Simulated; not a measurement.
# A ladder of settings on twisted h-SiC/h-AlN monolayer on bilayer, 46.83° (114 atoms), part 2 of 3

One fixed geometry of twisted h-SiC/h-AlN monolayer on bilayer, 46.83° (114 atoms) is solved on a ladder of settings. A setting counts as converged where the r.m.s. difference of forces stays under 1 % of the r.m.s. force.

Kohn-Sham DFT, PBE+D3(BJ), PAW (set soft_2), plane waves.

The cell: 38 Si, 38 C, 19 Al and 19 N. Beside vacuum, support functions can miss their usual error bounds without a warning. Sampling is at Γ alone, for a cell whose shortest periodic width is 12 Å.

So far. Step 3 (Functional r2SCAN+D3(BJ) (500 eV)): Forces differ from the reference by 36 meV/Å r.m.s., 11 % of their size; the gap by +0.30 eV. It took 60 s and 9 cycles; the reference's time can't be set against it, since the two runs asked for unlike analyses.

## Step 4: Support functions medium

With localised support functions most steps grow linearly with size, though the diagonalisation grows faster unless the density matrix is cut; this run measures error and cost at this size.

This step: Kohn-Sham DFT, PBE+D3(BJ), PAW (set soft_2), localised support functions (medium).

input.yaml reads:

```yaml
crystal:
  lattice:
    - [13.578, 0.0, 0.0]
    - [-6.789, 11.75889, 0.0]
    - [0.0, 0.0, 18.58]
  atoms:
    [... the 114 atom lines of step 2 ...]
kpoints:
  mp_grid: { grid: [1, 1, 1] }
hamiltonian:
  xc: pbe
  dispersion: d3bj
scf:
  occupations: { method: gaussian, width: 0.025 }
  eigensolver: { kind: { support_functions: { accuracy: medium } } }
  mixing: { beta: 0.4 }
  max_iter: 150
output:
  forces: true
  populations: true
  dos:
    method: { smearing: { sigma: 0.1 } }
    de: 0.1
    projected:
      site_lists:
        Al: [Al]
        C: [C]
        "N": ["N"]
        Si: [Si]
        layer_1: [0, 1, 2, 3, 4, 5, 6, 7, 8, 9, 10, 11, 12, 13, 14, 15, 16, 17, 18, 19, 20, 21, 22, 23, 24, 25, 26, 27, 28, 29, 30, 31, 32, 33, 34, 35, 36, 37]
        layer_2: [38, 39, 40, 41, 42, 43, 44, 45, 46, 47, 48, 49, 50, 51, 52, 53, 54, 55, 56, 57, 58, 59, 60, 61, 62, 63, 64, 65, 66, 67, 68, 69, 70, 71, 72, 73, 74, 75]
        layer_3: [76, 77, 78, 79, 80, 81, 82, 83, 84, 85, 86, 87, 88, 89, 90, 91, 92, 93, 94, 95, 96, 97, 98, 99, 100, 101, 102, 103, 104, 105, 106, 107, 108, 109, 110, 111, 112, 113]
  eigenvalues: true
```

The run is started by

```bash
$ dft run input.yaml --threads 8 --pin off --max-ram 15872MiB --backend cpu --events-out ev --progress --plain --runs-dir out
```

Numbers of over 12 decimals in the logs are rounded to 6 here.

Log:

```text
Warning: scf.eigensolver.kind.support_functions: disabling space-group detection — the functions' gradient is summed over unrotated k-points, so no spatial operation reduces the k-mesh or symmetrises the density; time reversal is kept, so that k and −k are solved as one point where they differ and the mesh holds both, and exact exchange and, on two spinor components, a DFT+U term hold to it where the run has them: [...]
settings of this run that can trade accuracy for cost: scf.eigensolver.kind.support_functions [...]
[...]
Crystal: 114 atoms, lattice volume = 2966.524 Å³
Basis set: ecut = 420 eV, 57987 PW (Γ), exchange–correlation on 192×192×250 points (8 copies of the dense FFT grid, shifted against one another)
Bands: 274, of which v1, the nominal top of the filled ones, is band 228 counted from 1 (227 counted from 0)
Symmetry: 1 space group operations
k-points: 1
[...]
SCF iter   1: F=—  HF=-51337.284125 eV  |F-HF|=—  |Δ(HF+E_count)|=         —  Δρ=1.13e-1  dr2=5.13e2  ethr=1.00e-1
[...]
SCF iter  14: F=—  HF=-51235.945272 eV  |F-HF|=—  |Δ(HF+E_count)|=   1.22e-3  Δρ=1.18e-5  dr2=5.29e-6  ethr=2.40e-9  κ⁻¹=6.4e-6(r=7)
SCF iter  15: F=-51235.946191 eV  HF=-51235.946192 eV  |F-HF|=6.72e-7  |Δ(HF+E_count)|=   9.20e-4  Δρ=6.67e-6  dr2=1.46e-6  ethr=1.16e-9
SCF 1 converged in 15 iterations: F = -51235.957245 eV  dr2 = 1.46e-6
[...]
output.dos: on the support functions the solved levels are converged up to 2.239 eV from the Fermi level, so that the curves end at 1.673 eV, below the run's highest bands: a larger scf.n_extra_bands or scf.max_iter (beside forces or a stress its default or more) can extend them
SCF converged after 15 iterations
Stability not checked: this state was not tested for a lower state beside it, because the mixer in use, unlike msr1, does not test its closes by its own steps (another_mixer; see scf.mixing.algorithm and scf.lower_state_search)
Free energy (F): -51235.957245 eV
[...]
Internal energy: -51235.957245 eV  (E = F + TS)
E sigma→0 (E₀):  -51235.957245 eV
Fermi energy:    1.773812 eV
[...]
Σ components = -51235.957245   (vs F -51235.957245, Δ=0.00e0)
--- Forces (eV/Å), atoms counted from 1 ---
  atom   1  Si    -0.49174844    -0.10407852    -0.00774733
  atom   2  C      0.49120908     0.13693808    -0.17505734
  atom   3  Si     0.15712976    -0.19478097    -0.00818679
  atom   4  C     -0.15345480     0.38568735    -0.12559140
[...]
atom 114  N     -0.46317148    -0.20217509     0.13492792
  max |Σ_I F_I| component: 3.78e-3 eV/Å
--- Band table (eV) ---
[...]
--- Löwdin populations: 114 sites ---
  site symbol       q [e]
     0     Si      2.8934
     1      C      4.9866
     2     Si      2.9001
[...]
113      N      6.0792
  spilling = 0.011164 (of n_electrons = 456.000000)
[...]
```

The job ended after 2.7 min (8 threads of Arm Neoverse V2, shared host; peak memory 5.8 GiB).

The program notes that the band table was not solved further than the SCF left it and it switched symmetry off.

Keys that differ from the reference: support_functions.accuracy = "medium", scf.max_iter = 150 and scf.mixing.beta = 0.4.

Forces differ from the reference by 0.23 meV/Å r.m.s., 0.071 % of their size, well within a tolerance of 1 %; the energy by -2.2 meV/atom. It took 2.7 min and 15 cycles; the reference's time can't be set against it, since the two runs asked for unlike analyses.

## Step 5: RPW86 exchange with PBE correlation+rVV10

The model changes to rPW86 exchange with PBE correlation+rVV10: the semilocal functional is swapped along with the treatment of dispersion, so the differences belong to both.

This step: Kohn-Sham DFT, rPW86 exchange with PBE correlation+rVV10, PAW (set soft_2), plane waves.

Changes to input.yaml since step 4:

```diff
@@ -10,9 +10,6 @@
 hamiltonian:
-  xc: pbe
-  dispersion: d3bj
+  xc: { exchange: rpw86, correlation: pbe }
+  dispersion: rvv10
 scf:
   occupations: { method: gaussian, width: 0.025 }
-  eigensolver: { kind: { support_functions: { accuracy: medium } } }
-  mixing: { beta: 0.4 }
-  max_iter: 150
 output:
@@ -21,3 +18,3 @@
   dos:
-    method: { smearing: { sigma: 0.1 } }
+    method: { smearing: { sigma: 0.15 } }
     de: 0.1
```

Log:

```text
[...]
Crystal: 114 atoms, lattice volume = 2966.524 Å³
Basis set: ecut = 420 eV, 57987 PW (Γ), exchange–correlation on 216×216×288 points (8 copies of the dense FFT grid, shifted against one another)
Bands: 342, of which v1, the nominal top of the filled ones, is band 228 counted from 1 (227 counted from 0)
Symmetry: 1 space group operations
[...]
k-points: 1
[... 5 lines on functional and potentials left out ...]
rVV10 density: all electrons in the spheres
[...]
SCF iter   1: F=—  HF=-52006.061639 eV  |F-HF|=—  |Δ(HF+E_count)|=         —  Δρ=6.31e-3  dr2=1.35e0  ethr=1.77e-3  ⟨swp⟩=10.0  Hψ=2155  notcnv=0  defer=71
[...]
SCF iter   8: F=—  HF=-52005.705244 eV  |F-HF|=—  |Δ(HF+E_count)|=   4.79e-8  Δρ=4.90e-6  dr2=1.05e-6  ethr=1.69e-9  ⟨swp⟩=2.0  Hψ=468  notcnv=0  defer=101
SCF iter   9: F=-52005.705244 eV  HF=-52005.705244 eV  |F-HF|=1.40e-8  |Δ(HF+E_count)|=   2.85e-7  Δρ=1.35e-6  dr2=9.43e-8  ethr=2.19e-11  ⟨swp⟩=23.0  Hψ=2790  notcnv=0
SCF 1 converged in 9 iterations: F = -52005.705244 eV  dr2 = 9.43e-8
[...]
SCF converged after 9 iterations
Free energy (F): -52005.705244 eV
[...]
Internal energy: -52005.705244 eV  (E = F + TS)
E sigma→0 (E₀):  -52005.705244 eV
Fermi energy:    1.744466 eV
[...]
Σ components = -52005.705244   (vs F -52005.705244, Δ=0.00e0)
--- Forces (eV/Å), atoms counted from 1 ---
  atom   1  Si    -0.48466078    -0.10550618    -0.20959915
  atom   2  C      0.48407802     0.13710526    -0.18604495
  atom   3  Si     0.15433061    -0.19995418    -0.21004142
  atom   4  C     -0.15263005     0.38153533    -0.13574244
[...]
atom 114  N     -0.46327871    -0.20087048     0.10989101
  max |Σ_I F_I| component: 1.14e-3 eV/Å
--- Band table (eV) ---
[...]
--- Löwdin populations: 114 sites ---
  site symbol       q [e]
     0     Si      2.8890
     1      C      4.9919
     2     Si      2.8959
[...]
113      N      6.0827
  spilling = 0.011022 (of n_electrons = 456.000000)
```

Elapsed: 39 s, on 8 threads; peak memory 4.5 GiB.

Keys that differ from the reference: hamiltonian.dispersion = "rvv10", hamiltonian.xc removed, hamiltonian.xc.correlation = "pbe" and hamiltonian.xc.exchange = "rpw86".

Forces differ from the reference by 63 meV/Å r.m.s., 19 % of their size; the gap by +0.0085 eV. It took 39 s and 9 cycles; the reference's time can't be set against it, since the two runs asked for unlike analyses.

## Step 6: Isolated slab (cell lengthened by the program)

Periodic images along the normal couple through the vacuum; this run cuts them off.

This step: Kohn-Sham DFT, PBE+D3(BJ), PAW (set soft_2), plane waves.

Changes to input.yaml since step 5:

```diff
@@ -7,2 +7,3 @@
     [... the 114 atom lines of step 2 ...]
+  periodic: [true, true, false]
 kpoints:
@@ -10,4 +11,4 @@
 hamiltonian:
-  xc: { exchange: rpw86, correlation: pbe }
-  dispersion: rvv10
+  xc: pbe
+  dispersion: d3bj
 scf:
@@ -16,3 +17,3 @@
   forces: true
-  populations: true
+  populations: intrinsic
   dos:
@@ -30 +31,4 @@
   eigenvalues: true
+  write_density: true
+  write_potential: true
+  volumetric_format: npy
```

Log:

```text
Warning: crystal.periodic: the lattice vector that does not repeat stood 0.000° off the slab's normal, 18.580 Å along it as the deck builds it. The run solves the slab on a vector along the normal, 37.048 Å long, with every atom where it was (on the deck's vector they left 11.96 Å outside them, and the widest stretch free of ions among them is 3.34 Å). [...]
crystal.periodic: the lattice vector that does not repeat stood 0.000° off the slab's normal, 18.580 Å along it as the deck builds it. The run solves the slab on a vector along the normal, 37.048 Å long, with every atom where it was (on the deck's vector they left 11.96 Å outside them, [...]
[...]
Crystal: 114 atoms, lattice volume = 5915.092 Å³
Basis set: ecut = 420 eV, 115587 PW (Γ), exchange–correlation on 192×192×500 points (8 copies of the dense FFT grid, shifted against one another)
Bands: 342, of which v1, the nominal top of the filled ones, is band 228 counted from 1 (227 counted from 0)
Symmetry: 1 space group operations
[...]
k-points: 1
[...]
SCF iter   1: F=—  HF=-51235.697799 eV  |F-HF|=—  |Δ(HF+E_count)|=         —  Δρ=1.75e-3  dr2=6.43e-1  ethr=1.77e-3  ⟨swp⟩=12.0  Hψ=2577  notcnv=0  defer=69
[...]
SCF iter   8: F=—  HF=-51235.618885 eV  |F-HF|=—  |Δ(HF+E_count)|=   7.18e-4  Δρ=3.01e-6  dr2=5.96e-7  ethr=1.48e-9  ⟨swp⟩=3.0  Hψ=789  notcnv=0  defer=101
SCF iter   9: F=-51235.618886 eV  HF=-51235.618885 eV  |F-HF|=1.61e-7  |Δ(HF+E_count)|=   4.63e-7  Δρ=1.20e-6  dr2=9.32e-8  ethr=2.19e-11  ⟨swp⟩=45.0  Hψ=6097  notcnv=0
SCF 1 converged in 9 iterations: F = -51235.618886 eV  dr2 = 9.32e-8
[...]
SCF converged after 9 iterations
Free energy (F): -51235.618886 eV
[...]
Internal energy: -51235.618886 eV  (E = F + TS)
E sigma→0 (E₀):  -51235.618886 eV
Fermi energy:    -3.769219 eV
[...]
Σ components = -51235.618886   (vs F -51235.618886, Δ=0.00e0)
--- Forces (eV/Å), atoms counted from 1 ---
  atom   1  Si    -0.49195020    -0.10412102     0.00368429
  atom   2  C      0.49143638     0.13691957    -0.18626646
  atom   3  Si     0.15720168    -0.19453131     0.00274110
  atom   4  C     -0.15324669     0.38562532    -0.13693923
[...]
atom 114  N     -0.46345892    -0.20221584     0.11931140
  max |Σ_I F_I| component: 5.32e-4 eV/Å
--- Band table (eV) ---
[...]
° read free of the cell's end (the report's vacuum.weakly_bound_levels)
--- intrinsic populations: 114 sites ---
  site symbol       q [e]
     0     Si      2.9252
     1      C      5.0505
     2     Si      2.9319
[...]
113      N      6.1461
  spilling = 0.000000 (of n_electrons = 456.000000)
```

The job ended after 59 s (8 threads; peak memory 6.2 GiB).

The program notes that it set the height of the cell itself.

Forces differ from the reference by 7.5 meV/Å r.m.s., 2.3 % of their size; the energy by +0.79 meV/atom and the gap by -0.028 eV. It took 59 s and 9 cycles; the reference's time can't be set against it, since the two runs asked for unlike analyses.

The run gave:

```yaml
free_energy: -51235.6189 eV
free_energy_per_atom: -449.4353 eV/atom
scf_cycles: 9
r_m_s_force_component: 0.3226 eV/Å
longest_force: 1.069 eV/Å
fermi_energy: -3.769 eV
spacing_of_highest_filled_and_lowest_empty_level: 2.325 eV
potential_4p5_a_over_the_upper_face: 3.999 eV
potential_4p5_a_under_the_lower_face: 3.539 eV
```

Length of the force by element:

| element | coordination | atoms | mean length of the force (eV/Å) | spread | least | most |
| --- | --- | --- | --- | --- | --- | --- |
| Al | all | 19 | 0.485 | 0.192 | 0.0896 | 0.860 |
| C | all | 38 | 0.523 | 0.252 | 0.101 | 1.07 |
| N | all | 19 | 0.512 | 0.197 | 0.154 | 0.956 |
| Si | all | 38 | 0.515 | 0.219 | 0.126 | 1.07 |

Intrinsic-atomic-orbital charges by element:

| element | coordination | atoms | mean charge (e) | spread | least | most |
| --- | --- | --- | --- | --- | --- | --- |
| Al | all | 19 | 1.14 | 0.0039 | 1.13 | 1.14 |
| C | all | 38 | -1.06 | 0.0083 | -1.08 | -1.04 |
| N | all | 19 | -1.15 | 0.0037 | -1.16 | -1.15 |
| Si | all | 38 | 1.06 | 0.0148 | 1.03 | 1.09 |

By region:

| region | atoms | mean length of the force (eV/Å) | net charge (e) |
| --- | --- | --- | --- |
| layer 1 | 38 | 0.51 | 0.47 |
| layer 2 | 38 | 0.528 | -0.14 |
| layer 3 | 38 | 0.498 | -0.33 |

States in the cell by windows of 1 eV, zero at the Fermi level; the larger projections on atomic orbitals stand beside the total:

| from (eV) | to (eV) | total | layer 1 | C p | layer 2 | layer 3 | Si p | N p |
| --- | --- | --- | --- | --- | --- | --- | --- | --- |
| -10 | -9 | 0.0 | 0.0 | 0.0 | 0.0 | 0.0 | 0.0 | 0.0 |
| -9 | -8 | 43.9 | 23.6 | 22.0 | 20.0 | 0.1 | 5.9 | 0.0 |
| -8 | -7 | 4.1 | 0.3 | 2.1 | 3.7 | 0.0 | 0.6 | 0.0 |
| -7 | -6 | 14.2 | 11.9 | 7.6 | 1.7 | 0.5 | 5.2 | 0.3 |
| -6 | -5 | 68.1 | 18.5 | 24.7 | 25.2 | 23.9 | 12.9 | 16.2 |
| -5 | -4 | 40.0 | 18.1 | 19.1 | 10.9 | 10.6 | 8.8 | 7.8 |
| -4 | -3 | 64.6 | 19.1 | 29.2 | 24.8 | 20.0 | 14.0 | 14.3 |
| -3 | -2 | 70.5 | 14.9 | 21.9 | 14.7 | 39.7 | 7.7 | 33.3 |
| -2 | -1 | 36.0 | 5.7 | 15.0 | 11.5 | 17.7 | 2.1 | 16.4 |
| -1 | 0 | 0.7 | 0.1 | 0.3 | 0.3 | 0.3 | 0.0 | 0.3 |
| 0 | 1 | 0.2 | 0.1 | 0.0 | 0.0 | 0.0 | 0.1 | 0.0 |
| 1 | 2 | 33.7 | 18.0 | 5.5 | 10.9 | 1.9 | 22.0 | 0.4 |
| 2 | 3 | 43.4 | 16.6 | 5.8 | 13.8 | 4.2 | 13.6 | 0.7 |
| 3 | 4 | 29.7 | 5.7 | 3.5 | 9.5 | 6.5 | 4.8 | 1.2 |

Between -16 and -10 eV lie 114 more states.

The levels nearest the highest filled one (over half full), pooled over k-points and spins:

| level less the highest filled one (eV) | occupation |
| --- | --- |
| -0.107 | 2 |
| -0.0955 | 2 |
| -0.0664 | 2 |
| -0.0616 | 2 |
| -0.018 | 2 |
| 0 | 2 |
| 2.33 | 0 |
| 2.34 | 0 |
| 2.34 | 0 |
| 2.35 | 0 |
| 2.38 | 0 |
| 2.40 | 0 |

Planar average of the electrostatic potential energy along the normal, with the Fermi level as zero, after a running mean with a triangular window 4 Å wide at its base:

| height (Å) | potential energy (eV) |
| --- | --- |
| 0.0 | 3.54 |
| 1.0 | 3.54 |
| 2.1 | 3.53 |
| 3.1 | 3.37 |
| 4.1 | 1.01 |
| 5.3 | -6.37 |
| 6.4 | -7.97 |
| 7.4 | -4.23 |
| 8.4 | -6.13 |
| 9.5 | -7.76 |
| 10.5 | -2.82 |
| 11.6 | -2.15 |
| 12.6 | -4.51 |
| 13.6 | -1.29 |
| 14.8 | 3.18 |
| 15.9 | 3.95 |
| 16.9 | 4.00 |
| 17.9 | 4.00 |
| 19.0 | 4.00 |
| 20.0 | 4.00 |
| 21.0 | 4.00 |
| 22.1 | 4.00 |
| 23.3 | 4.00 |
| 24.3 | 4.00 |
| 25.3 | 4.00 |
| 26.4 | 3.97 |
| 27.4 | 3.84 |
| 28.5 | 3.66 |
| 29.5 | 3.55 |
| 30.5 | 3.54 |
| 31.6 | 3.54 |
| 32.8 | 3.54 |
| 33.8 | 3.54 |
| 34.8 | 3.54 |
| 35.9 | 3.54 |
| 36.9 | 3.54 |

## Step 7: Cutoff 200 eV

The basis is cut, and this run measures the price in accuracy. It goes from 420 to 200 eV.

Changes to input.yaml since step 6:

```diff
@@ -7,3 +7,2 @@
     [... the 114 atom lines of step 2 ...]
-  periodic: [true, true, false]
 kpoints:
@@ -19,3 +18,3 @@
   dos:
-    method: { smearing: { sigma: 0.15 } }
+    method: { smearing: { sigma: 0.08 } }
     de: 0.1
@@ -31,4 +30,3 @@
   eigenvalues: true
-  write_density: true
-  write_potential: true
-  volumetric_format: npy
+basis:
+  ecutwfc: "200 eV"
```

Log:

```text
Warning: basis.ecutwfc = 200 eV is below the records' recommended 420 eV, and the density's cutoff is lower with it unless basis.ecutrho_ratio is high enough to keep the records' density cutoff: compare with a run at a higher cutoff
[...]
Crystal: 114 atoms, lattice volume = 2966.524 Å³
Basis set: ecut = 200 eV, 19171 PW (Γ), exchange–correlation on 128×128×180 points (8 copies of the dense FFT grid, shifted against one another)
Bands: 342, of which v1, the nominal top of the filled ones, is band 228 counted from 1 (227 counted from 0)
Symmetry: 1 space group operations
[...]
k-points: 1
[...]
SCF iter   1: F=—  HF=-51105.503816 eV  |F-HF|=—  |Δ(HF+E_count)|=         —  Δρ=3.41e-2  dr2=1.87e1  ethr=1.77e-3  ⟨swp⟩=11.0  Hψ=2263  notcnv=0  defer=52
[...]
SCF iter  11: F=-51101.380677 eV  HF=-51101.380677 eV  |F-HF|=3.57e-9  |Δ(HF+E_count)|=   3.44e-8  Δρ=5.27e-7  dr2=8.89e-9  ethr=2.19e-11  ⟨swp⟩=4.0  Hψ=845  notcnv=0
SCF 1 converged in 11 iterations: F = -51101.380677 eV  dr2 = 8.89e-9
[...]
SCF converged after 11 iterations
Free energy (F): -51101.380677 eV
[...]
Internal energy: -51101.380677 eV  (E = F + TS)
E sigma→0 (E₀):  -51101.380677 eV
Fermi energy:    1.816216 eV
[...]
--- Forces (eV/Å), atoms counted from 1 ---
  atom   1  Si    -0.48619577    -0.09726361    -0.04239980
  atom   2  C      0.48035862     0.13513040    -0.20718002
  atom   3  Si     0.14946255    -0.19147492    -0.03836726
  atom   4  C     -0.17401263     0.38199624    -0.17159651
  atom   5  Si    -0.10320188    -0.13181133    -0.06851297
  atom   6  C      0.01653406     0.04830314    -0.14067483
  atom   7  Si    -0.03415269     0.77911025    -0.09584420
  atom   8  C      0.98427760    -0.41874428    -0.11236925
  atom   9  Si    -0.53373875    -0.49458929     0.06623515
  atom  10  C      0.06276533    -0.39056718    -0.14509537
  atom  11  Si    -0.31699799    -0.16207990     0.03087931
  atom  12  C      0.44012247     0.36968636    -0.24681091
  atom  13  Si    -0.65191076     0.03146766     0.04745868
  atom  14  C     -0.83423259    -0.39452470    -0.22406168
[...]
atom 113  Al    -0.27280086     0.05470074    -0.12059137
  atom 114  N     -0.39960585    -0.16850153     0.15092128
  max |Σ_I F_I| component: 4.86e-4 eV/Å
--- Band table (eV) ---
[...]
--- intrinsic populations: 114 sites ---
  site symbol       q [e]
     0     Si      2.9272
     1      C      5.0470
     2     Si      2.9337
[...]
113      N      6.1783
  spilling = 0.000000 (of n_electrons = 456.000000)
```

Elapsed: 12 s, on 8 threads; peak memory 1.3 GiB; 86 s of CPU time.

The program notes that the cutoff lies under the one recommended for these potentials.

Forces differ from the reference by 33 meV/Å r.m.s., 10 % of their size, far over a tolerance of 1 %; the energy by +1178 meV/atom and the gap by -0.086 eV. The setting is coarser than the default on purpose.

## Step 8: Cutoff 350 eV

The basis is cut, and this run measures the price in accuracy. It goes from 420 to 350 eV.

Changes to input.yaml since step 7:

```diff
@@ -16,5 +16,5 @@
   forces: true
-  populations: intrinsic
+  populations: true
   dos:
-    method: { smearing: { sigma: 0.08 } }
+    method: { smearing: { sigma: 0.1 } }
     de: 0.1
@@ -31,2 +31,2 @@
 basis:
-  ecutwfc: "200 eV"
+  ecutwfc: "350 eV"
```

Log:

```text
[...]
Crystal: 114 atoms, lattice volume = 2966.524 Å³
Basis set: ecut = 350 eV, 44139 PW (Γ), exchange–correlation on 180×180×240 points (8 copies of the dense FFT grid, shifted against one another)
Bands: 342, of which v1, the nominal top of the filled ones, is band 228 counted from 1 (227 counted from 0)
Symmetry: 1 space group operations
[...]
k-points: 1
[...]
SCF iter   1: F=—  HF=-51233.397640 eV  |F-HF|=—  |Δ(HF+E_count)|=         —  Δρ=2.79e-3  dr2=3.25e-1  ethr=1.77e-3  ⟨swp⟩=9.0  Hψ=2166  notcnv=0  defer=72
[...]
SCF iter   8: F=—  HF=-51233.401217 eV  |F-HF|=—  |Δ(HF+E_count)|=   6.08e-7  Δρ=3.26e-6  dr2=3.86e-7  ethr=2.70e-10  ⟨swp⟩=2.0  Hψ=468  notcnv=0  defer=101
SCF iter   9: F=-51233.401217 eV  HF=-51233.401217 eV  |F-HF|=1.09e-9  |Δ(HF+E_count)|=  2.47e-10  Δρ=8.35e-7  dr2=2.34e-8  ethr=2.19e-11  ⟨swp⟩=21.0  Hψ=2802  notcnv=0
SCF 1 converged in 9 iterations: F = -51233.401217 eV  dr2 = 2.34e-8
[...]
SCF converged after 9 iterations
Free energy (F): -51233.401217 eV
[...]
Internal energy: -51233.401217 eV  (E = F + TS)
E sigma→0 (E₀):  -51233.401217 eV
Fermi energy:    1.775218 eV
[...]
Σ components = -51233.401217   (vs F -51233.401217, Δ=0.00e0)
--- Forces (eV/Å), atoms counted from 1 ---
  atom   1  Si    -0.49375753    -0.10440650    -0.00693322
  atom   2  C      0.49328485     0.13754878    -0.17566004
  atom   3  Si     0.15780712    -0.19498009    -0.00777516
  atom   4  C     -0.15420307     0.38721055    -0.12563536
[...]
atom 114  N     -0.46644778    -0.20378606     0.13182306
  max |Σ_I F_I| component: 4.84e-4 eV/Å
--- Band table (eV) ---
[...]
--- Löwdin populations: 114 sites ---
  site symbol       q [e]
     0     Si      2.8925
     1      C      4.9879
     2     Si      2.8992
[...]
113      N      6.0831
  spilling = 0.011079 (of n_electrons = 456.000000)
```

Wall time 21 s (8 threads); peak memory 2.7 GiB; 2.5 min of CPU time.

Forces differ from the reference by 1.8 meV/Å r.m.s., 0.56 % of their size, within a tolerance of 1 %; the energy by +20 meV/atom.

(Continued in part 3 of 3.)

[Logs are printed without paths, hosts, clocks, repeated set-up lines and the standing remarks that a program may print on its own settings, such as how far it seeks lower states.]

[Hosts, paths, dates, database ids (printed as entryN), source tags and the programs' standing remarks are cut or masked in the printed files.]
